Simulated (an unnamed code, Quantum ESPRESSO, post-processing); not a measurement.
# Calculated records

```cif
data_alau10
_symmetry_space_group_name_H-M 'P 1'
_symmetry_Int_Tables_number 1
_cell_length_a 7.5000
_cell_length_b 7.5000
_cell_length_c 28.2326
_cell_angle_alpha 90.000
_cell_angle_beta 90.000
_cell_angle_gamma 90.000
_cell_volume 1588.08
loop_
_atom_site_label
_atom_site_type_symbol
_atom_site_fract_x
_atom_site_fract_y
_atom_site_fract_z
_atom_site_occupancy
Au1 Au 0.50000 0.50000 0.00000 1
Au2 Au 0.50000 0.50000 0.09209 1
Au3 Au 0.50000 0.50000 0.18418 1
Au4 Au 0.50000 0.50000 0.27628 1
Au5 Au 0.50000 0.50000 0.36837 1
Al6 Al 0.50000 0.50000 0.45395 1
Au7 Au 0.50000 0.50000 0.53954 1
Au8 Au 0.50000 0.50000 0.63163 1
Au9 Au 0.50000 0.50000 0.72372 1
Au10 Au 0.50000 0.50000 0.81582 1
Au11 Au 0.50000 0.50000 0.90791 1
_calc_subject 'Au chain with one Al atom in line: ballistic transmission'
_calc_method 'plane-wave DFT, PBE, JTH PAW pseudopotentials (and 3 further levels or steps)'
_calc_program 'Quantum ESPRESSO 7.5, the unnamed code and post-processing'
_calc_settings_of_one_run 'cutoff 45 Ry, smearing, Marzari-Vanderbilt smearing, smearing width 0.01 Ry, SCF threshold 1.00e-7 Ry, jth-pbe-2.0 potentials, 1×1×3 k-mesh, mpi ranks 4, pools 1, omp threads 1'
_calc_notes 'unnamed code finds a step of 33 meV across the lead’s period inside the junction cell: the lead is too short to be bulk-like, which bears on both codes. pwcond’s lead, cut out of the junction cell, has fewer channels than the unnamed code’s near -0.7 eV, so its T is in doubt there. The geometry is as built, not relaxed, and the leads are short. Spin-orbit coupling is left out; depending on the atoms that carry the levels of interest, it can split and shift them by tenths of an eV to an eV or more.'
_calc_conductance_from_t_at_the_fermi_level_a_cell '0.934 G₀'
_calc_lead_channels_per_spin '3.00'
_calc_the_same_conductance_by_dft '0.942 G₀'
```

Wall times in the study that this comes from, which may hold more runs than are used here (PBE, AlAu10, 11 atoms), on shared hosts:

| program | run | k-mesh | cutoff | hardware | wall time |
| --- | --- | --- | --- | --- | --- |
| unnamed code | SCF and transmission | 1×1×4 | 420 eV | 4 threads of Arm Neoverse V2 | 32 s |

Each time is that of one step. Some steps read the files of earlier runs, which need not all be listed here.

[Logs are printed without paths, hosts, clocks, repeated set-up lines and the standing remarks that a program may print on its own settings, such as how far it seeks lower states.]

[Hosts, paths, dates, database ids (printed as entryN), source tags and the programs' standing remarks are cut or masked in the printed files.]

[Maps of the electrostatic potential energy from the unnamed code leave out the sawtooth potential of an applied field or a dipole correction, so their vacuum need not be flat; planar profiles and work functions include it.]
